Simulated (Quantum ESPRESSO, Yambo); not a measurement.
An input for Quantum ESPRESSO 7.5 (Te2W (2H monolayer)):

```
&control
  calculation = 'scf'
  prefix = 'x'
  outdir = 'o'
  pseudo_dir = 'pseudo'
/
&system
  ibrav = 0
  nat = 3
  ntyp = 2
  ecutwfc = 88.0
  nbnd = 72
  force_symmorphic = .true.
  noncolin = .true.
  lspinorb = .true.
/
&electrons
  conv_thr = 1e-10
  electron_maxstep = 80
  mixing_beta = 0.5
/
ATOMIC_SPECIES
  W 183.84 W.upf
  Te 127.6 Te.upf
CELL_PARAMETERS angstrom
  3.5631812421 -0.0000000000 0.0000000000
  -1.7815906210 3.0858054739 0.0000000000
  0.0000000000 0.0000000000 17.0000000000
ATOMIC_POSITIONS crystal
  W 0.3333333333 0.6666666667 0.5000000000
  Te 0.6666666667 0.3333333333 0.6068176499
  Te 0.6666666667 0.3333333333 0.3931823501
K_POINTS automatic
  12 12 1 0 0 0
```

```sh
OMP_NUM_THREADS=1 mpirun -n 4 pw.x -nk 4 -in pw.in > pw.out
```

**Question.** Estimate wall time and host memory on 4 MPI ranks of Arm Neoverse V1, shared host.

It took 6.9 min; on shared hardware allow 3.5 min to 14 min. Peak host memory was 2.5 GiB.

[Paths, hosts, dates, memory and timing lines, banners, echoed tables and standing remarks are left out of the program output.]

[Logs are printed without paths, hosts, clocks, repeated set-up lines and the standing remarks that a program may print on its own settings, such as how far it seeks lower states.]

[Runs of the session that timed out or met a known fault of the program may be left out.]

[Hosts, paths, dates, database ids (printed as entryN), source tags and the programs' standing remarks are cut or masked in the printed files.]
